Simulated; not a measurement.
**AlH3 (model cell, started as ReO3 type): phonon inputs changed**

Which inputs matter for the phonons of AlH3 (model cell, started as ReO3 type), and which break the run?

Main program and level: unnamed code; DFT PBEsol, scalar-relativistic, plane waves, PAW.

This is a report of a sequence of runs, with most program output left out.

The structure was built from a prototype and need not be the compound's stable phase.

**1. Starting point**

It takes space group Pm-3m (No. 221, cubic). The conventional cell has a = 3.412 Å, b = 3.412 Å, c = 3.412 Å, α = 90.00°, β = 90.00°, γ = 90.00°. Al has 6 H at 1.71 Å nearest. Nearest to H lie 2 Al at 1.71 Å. Farther neighbours are not listed.

**2. Zone-centre response**

The cell comes from relaxations at this level that are not shown. The zone centre comes first: it holds the modes that light can see, as far as symmetry allows. The response to a homogeneous field gives the Born charges and the dielectric tensor, and its change with displacement the Raman tensors.

The input, input.yaml:

```yaml
crystal:
  lattice:
    - [3.4120061138, 0.0, 0.0]
    - [0.0, 3.4120061138, 0.0]
    - [0.0, 0.0, 3.4120061138]
  atoms:
    - { symbol: Al, position: [0.0, 0.0, 0.0] }
    - { symbol: H, position: [0.5, 0.0, 0.0] }
    - { symbol: H, position: [0.0, 0.5, 0.0] }
    - { symbol: H, position: [0.0, 0.0, 0.5] }
kpoints:
  mp_grid: { grid: [12, 12, 12] }
hamiltonian:
  xc: pbesol
scf:
  occupations: { method: fixed }
output:
  eigenvalues: true
phonons:
  method: dfpt
  dielectric: true
  rigid_motions: translations
  raman: true
```

Launch:

```console
$ dft run input.yaml --threads 4 --pin off --max-ram 7168MiB --backend cpu --events-out ev --progress --plain --runs-dir out
```

Run time: 24 s. Hardware: 4 threads of Arm Neoverse V2, shared host; peak memory 0.73 GiB.

This step gave:

* gap on the k-mesh: 0.4981 eV
* volume per atom: 9.930 Å³
* sum-rule residual before enforcement: 1.58e-4 eV/Å²
* miss of the charge sum rule: 2.39e-6 e
* point group: m-3m
* highest optical mode at the zone centre (no LO-TO term): 1864 cm⁻¹
* lowest optical zone-centre mode: 492.3 cm⁻¹
* mean high-frequency dielectric constant: 4.056
* largest Born charge (third of the trace): 2.795 e
* mean static dielectric constant: 11.69
* top of the zone-centre spectrum with the field: 2058 cm⁻¹

Without the LO-TO term. Patterns of degenerate modes are one choice out of their space. Modes at Γ, with each element's share of the kinetic energy:

| mode | frequency (cm⁻¹) | symmetry | Al % | H % |
| --- | --- | --- | --- | --- |
| 1 | 0.0 | acoustic | 90 | 10 |
| 2 | 0.0 | acoustic | 90 | 10 |
| 3 | 0.0 | acoustic | 90 | 10 |
| 4 | 492.3 | T1u | 8 | 92 |
| 5 | 492.3 | T1u | 8 | 92 |
| 6 | 492.3 | T1u | 8 | 92 |
| 7 | 571.7 | T2u | 0 | 100 |
| 8 | 571.7 | T2u | 0 | 100 |
| 9 | 571.7 | T2u | 0 | 100 |
| 10 | 1863.6 | T1u | 2 | 98 |
| 11 | 1863.6 | T1u | 2 | 98 |
| 12 | 1863.6 | T1u | 2 | 98 |

Displacements in mode 6 (492.3 cm⁻¹), the largest set to 1:
```
Al1  0.01 -0.08  0.07
H2  -0.02  1.00 -0.80
H3  -0.09  0.20 -0.80
H4  -0.09  1.00 -0.16
```

Displacements in mode 7 (571.7 cm⁻¹), the largest set to 1:
```
Al1  0.00  0.00  0.00
H2   0.00  0.71 -1.00
H3  -0.44  0.00  1.00
H4   0.44 -0.71  0.00
```

Before it was imposed, the acoustic sum rule was missed by 1.6e-4 eV/Å² and the charge sum rule by 2.4e-6 e. Small misses are needed for a sound result but don't prove that mesh and cutoff are converged. The lowest optical mode is real, 492 cm⁻¹.

**3. Response at finite wavevector**

Stability and thermal properties need the whole zone. Linear response on a 4×4×4 q mesh gives force constants as far as a supercell of that size would, and the tensors from the zone-centre run are typed in so that the long-range dipole term is interpolated apart.

input.yaml, the sections that differ from step 2:

```yaml
phonons:
  method: dfpt
  qmesh: [4, 4, 4]
  temperatures: { t_max: 1000, t_step: 50 }
  qpath:
    path:
      - [[0.0, 0.0, 0.0], [0.0, 0.5, 0.0], [0.5, 0.5, 0.0], [0.0, 0.0, 0.0], [0.5, 0.5, 0.5], [0.0, 0.5, 0.0]]
      - [[0.5, 0.5, 0.5], [0.5, 0.5, 0.0]]
    npoints: 10
  non_analytic_term:
    high_frequency_dielectric_tensor: [[4.0558, 0.0, 0.0], [0.0, 4.0558, 0.0], [0.0, 0.0, 4.0558]]
    born_effective_charges:
      - { species: Al, tensor: [[2.795, 0.0, 0.0], [0.0, 2.795, 0.0], [0.0, 0.0, 2.795]] }
      - { species: H, tensor: [[-1.6177, 0.0, 0.0], [0.0, -0.5887, 0.0], [0.0, 0.0, -0.5887]] }
      - { species: H, tensor: [[-0.5887, 0.0, 0.0], [0.0, -1.6177, 0.0], [0.0, 0.0, -0.5887]] }
      - { species: H, tensor: [[-0.5887, 0.0, 0.0], [0.0, -0.5887, 0.0], [0.0, 0.0, -1.6177]] }
    source: "zone-centre run at this cell"
# crystal, kpoints, hamiltonian, scf, output: as in step 2
```

It took 91 s on 4 threads; peak memory 1.2 GiB; 5.9 min of CPU time.

Numbers from this step:

- gap on the k-mesh: 0.4982 eV
- sum-rule residual before enforcement: 8.01e-5 eV/Å²
- lowest frequency on the path: -314.7 cm⁻¹
- highest frequency on the path or at a solved wavevector: 2152 cm⁻¹
- lowest mode on the q mesh (acoustic modes at Γ apart): -314.7 cm⁻¹

Frequencies (cm⁻¹) solved at each irreducible wavevector; negative means imaginary. Frequencies by wavevector, by row:

| q in reciprocal lattice units | star | mode 1 | mode 2 | mode 3 | mode 4 | mode 10 | mode 11 | mode 12 |
| --- | --- | --- | --- | --- | --- | --- | --- | --- |
| 0 0 0 | 1 | 0 | 0 | 0 | 492.3 | 1864 | 1864 | 1864 |
| 0 0 0.25 | 6 | 103.3 | 103.3 | 248 | 516.3 | 1867 | 1867 | 2048 |
| 0 0 -0.5 | 3 | 139.9 | 139.9 | 353.8 | 538 | 1871 | 1871 | 2036 |
| 0 0.25 0.25 | 12 | 139.7 | 219.2 | 281.8 | 403 | 1759 | 1871 | 2081 |
| 0 0.25 -0.5 | 12 | 163.3 | 242.4 | 287.7 | 397.4 | 1705 | 1874 | 2085 |
| 0 -0.5 -0.5 | 3 | -314.2 | 180.3 | 378.4 | 378.4 | 1515 | 1878 | 2100 |
| 0.25 0.25 0.25 | 8 | 227 | 227 | 322 | 354.8 | 1761 | 1761 | 2111 |
| 0.25 0.25 -0.5 | 12 | 222.1 | 247.5 | 253.1 | 322.9 | 1686 | 1763 | 2120 |
| 0.25 -0.5 -0.5 | 6 | -314.6 | 233 | 233 | 324.6 | 1552 | 1745 | 2135 |
| -0.5 -0.5 -0.5 | 1 | -314.7 | -314.7 | -314.7 | 430.9 | 1584 | 1584 | 2152 |

Symmetry leaves 10 wavevectors to solve. The lowest mode among them, the acoustic zeros apart, lies at q = (-0.5, -0.5, -0.5) and is imaginary, 314.7i cm⁻¹, so the energy falls along it.

**4. Test: one atom moved**

The change under test: one atom moved. Away from rest the second derivatives are not those of a minimum. Against the base run the input also has no typed dielectric and Born tensors, no q mesh and a cap on SCF iterations.

The input, input.yaml:

```yaml
crystal:
  lattice:
    - [3.4120061138, 0.0, 0.0]
    - [0.0, 3.4120061138, 0.0]
    - [0.0, 0.0, 3.4120061138]
  atoms:
    - { symbol: Al, position: [0.0234466168, 0.0, 0.0] }
    - { symbol: H, position: [0.5, 0.0, 0.0] }
    - { symbol: H, position: [0.0, 0.5, 0.0] }
    - { symbol: H, position: [0.0, 0.0, 0.5] }
kpoints:
  mp_grid: { grid: [12, 12, 12] }
hamiltonian:
  xc: pbesol
scf:
  occupations: { method: fixed }
  max_iter: 50
output:
  eigenvalues: true
phonons:
  method: dfpt
```

Run time: 8.9 s. Hardware: 4 threads; peak memory 0.55 GiB; 33 s of CPU time.

The run finished. A setting was moved off its sound value on purpose, so it serves as a test and not as the result.

The fault put into the input: an atom off its rest position.

**5. Test: cold smearing 0.2 eV**

The change under test: cold smearing 0.2 eV. Against the base run the input also has a 2×2×2 q mesh and no typed dielectric and Born tensors.

The program narrowed the width to 0.0818 eV.

The input, input.yaml:

```yaml
crystal:
  lattice:
    - [3.4120061138, 0.0, 0.0]
    - [0.0, 3.4120061138, 0.0]
    - [0.0, 0.0, 3.4120061138]
  atoms:
    - { symbol: Al, position: [0.0, 0.0, 0.0] }
    - { symbol: H, position: [0.5, 0.0, 0.0] }
    - { symbol: H, position: [0.0, 0.5, 0.0] }
    - { symbol: H, position: [0.0, 0.0, 0.5] }
kpoints:
  mp_grid: { grid: [12, 12, 12] }
hamiltonian:
  xc: pbesol
scf:
  occupations: { method: cold, width: 0.2 }
output:
  eigenvalues: true
phonons:
  method: dfpt
  qmesh: [2, 2, 2]
  temperatures: { t_max: 1000, t_step: 50 }
  qpath:
    path:
      - [[0.0, 0.0, 0.0], [0.0, 0.5, 0.0], [0.5, 0.5, 0.0], [0.0, 0.0, 0.0], [0.5, 0.5, 0.5], [0.0, 0.5, 0.0]]
      - [[0.5, 0.5, 0.5], [0.5, 0.5, 0.0]]
    npoints: 10
```

Wall time 19 s (4 threads); peak memory 0.83 GiB.

Numbers from this step:

| Quantity | Value |
| --- | --- |
| gap on the k-mesh | 0.4981 eV |
| sum-rule residual before enforcement | 1.16e-4 eV/Å² |
| miss of the charge sum rule | 3.68e-7 e |
| lowest frequency on the path | -314.8 cm⁻¹ |
| highest frequency on the path or at a solved wavevector | 2154 cm⁻¹ |
| lowest mode on the q mesh (acoustic modes at Γ apart) | -314.8 cm⁻¹ |

Frequencies (cm⁻¹) solved at each irreducible wavevector; negative means imaginary. Frequencies by wavevector, by row:

| q in reciprocal lattice units | star | mode 1 | mode 2 | mode 3 | mode 4 | mode 10 | mode 11 | mode 12 |
| --- | --- | --- | --- | --- | --- | --- | --- | --- |
| 0 0 0 | 1 | 0 | 0 | 0 | 492.3 | 1864 | 1864 | 1864 |
| 0 0 -0.5 | 3 | 139.9 | 139.9 | 353.8 | 537.9 | 1871 | 1871 | 2036 |
| 0 -0.5 -0.5 | 3 | -314.3 | 180.3 | 378.4 | 378.4 | 1515 | 1878 | 2101 |
| -0.5 -0.5 -0.5 | 1 | -314.8 | -314.8 | -314.8 | 430.9 | 1584 | 1584 | 2152 |

Without the LO-TO term. Patterns of degenerate modes are one choice out of their space. Modes at Γ, with each element's share of the kinetic energy:

| mode | frequency (cm⁻¹) | symmetry | Al % | H % |
| --- | --- | --- | --- | --- |
| 1 | 0.0 | acoustic | 90 | 10 |
| 2 | 0.0 | acoustic | 90 | 10 |
| 3 | 0.0 | acoustic | 90 | 10 |
| 4 | 492.3 | T1u | 8 | 92 |
| 5 | 492.3 | T1u | 8 | 92 |
| 6 | 492.3 | T1u | 8 | 92 |
| 7 | 571.6 | T2u | 0 | 100 |
| 8 | 571.6 | T2u | 0 | 100 |
| 9 | 571.6 | T2u | 0 | 100 |
| 10 | 1863.6 | T1u | 2 | 98 |
| 11 | 1863.6 | T1u | 2 | 98 |
| 12 | 1863.6 | T1u | 2 | 98 |

With cold smearing 0.2 eV the modes at Γ move by less than 0.1 cm⁻¹.

**6. Test: response accuracy low**

The change under test: response accuracy low. The key sets when the response loops end. Against the base run the input also has a 2×2×2 q mesh and its own field response in place of the typed tensors.

input.yaml, as its differences from that of step 5:

```diff
@@ -15,3 +15,3 @@
 scf:
-  occupations: { method: cold, width: 0.2 }
+  occupations: { method: fixed }
 output:
@@ -20,2 +20,4 @@
   method: dfpt
+  dielectric: true
+  rigid_motions: translations
   qmesh: [2, 2, 2]
@@ -27 +29,2 @@
     npoints: 10
+  response_accuracy: low
```

Wall time 22 s (4 threads); peak memory 0.74 GiB; 84 s of CPU time.

This step gave:

| Quantity | Value |
| --- | --- |
| sum-rule residual before enforcement | 1.59e-4 eV/Å² |
| miss of the charge sum rule | 2.39e-6 e |
| lowest frequency on the path | -314.7 cm⁻¹ |
| lowest mode on the q mesh (acoustic modes at Γ apart) | -314.7 cm⁻¹ |

Frequencies (cm⁻¹) solved at each irreducible wavevector; negative means imaginary. Frequencies by wavevector, by row:

| q in reciprocal lattice units | star | mode 1 | mode 2 | mode 3 | mode 4 | mode 10 | mode 11 | mode 12 |
| --- | --- | --- | --- | --- | --- | --- | --- | --- |
| 0 0 0 | 1 | 0 | 0 | 0 | 492.3 | 1864 | 1864 | 1864 |
| 0 0 -0.5 | 3 | 139.9 | 139.9 | 353.8 | 538 | 1871 | 1871 | 2036 |
| 0 -0.5 -0.5 | 3 | -314.2 | 180.3 | 378.4 | 378.4 | 1515 | 1878 | 2100 |
| -0.5 -0.5 -0.5 | 1 | -314.7 | -314.7 | -314.7 | 430.9 | 1584 | 1584 | 2152 |

Without the LO-TO term. Patterns of degenerate modes are one choice out of their space. Modes at Γ, with each element's share of the kinetic energy:

(Unchanged from step 2.)

With response accuracy low the modes at Γ move by less than 0.1 cm⁻¹.

**7. Summary of results**

```json
{"highest optical mode at the zone centre (no LO-TO term), base": "1864 cm⁻¹", "lowest optical zone-centre mode, base": "492 cm⁻¹", "highest optical mode at the zone centre (no LO-TO term), cold smearing 0.2 eV": "1864 cm⁻¹", "lowest optical zone-centre mode, cold smearing 0.2 eV": "492 cm⁻¹", "highest optical mode at the zone centre (no LO-TO term), response accuracy low": "1864 cm⁻¹", "lowest optical zone-centre mode, response accuracy low": "492 cm⁻¹"}
```

**Reading.** With one atom moved the lowest optical mode at Γ goes from 492.3 to 469.3 cm⁻¹ and the highest from 1863.6 to 1926.1 cm⁻¹, and the result is not to be trusted. With cold smearing 0.2 eV the modes at Γ move by less than 0.1 cm⁻¹. With response accuracy low the modes at Γ move by less than 0.1 cm⁻¹. The base run itself has imaginary modes: it ran to its end, but the structure is not a minimum. The starting cell was built on a prototype and not taken from a measurement, so the phase need not exist. These are harmonic frequencies at zero temperature: anharmonic shifts, linewidths and thermal expansion are left out.

[Logs are printed without paths, hosts, clocks, repeated set-up lines and the standing remarks that a program may print on its own settings, such as how far it seeks lower states.]

[Hosts, paths, dates, database ids (printed as entryN), source tags and the programs' standing remarks are cut or masked in the printed files.]
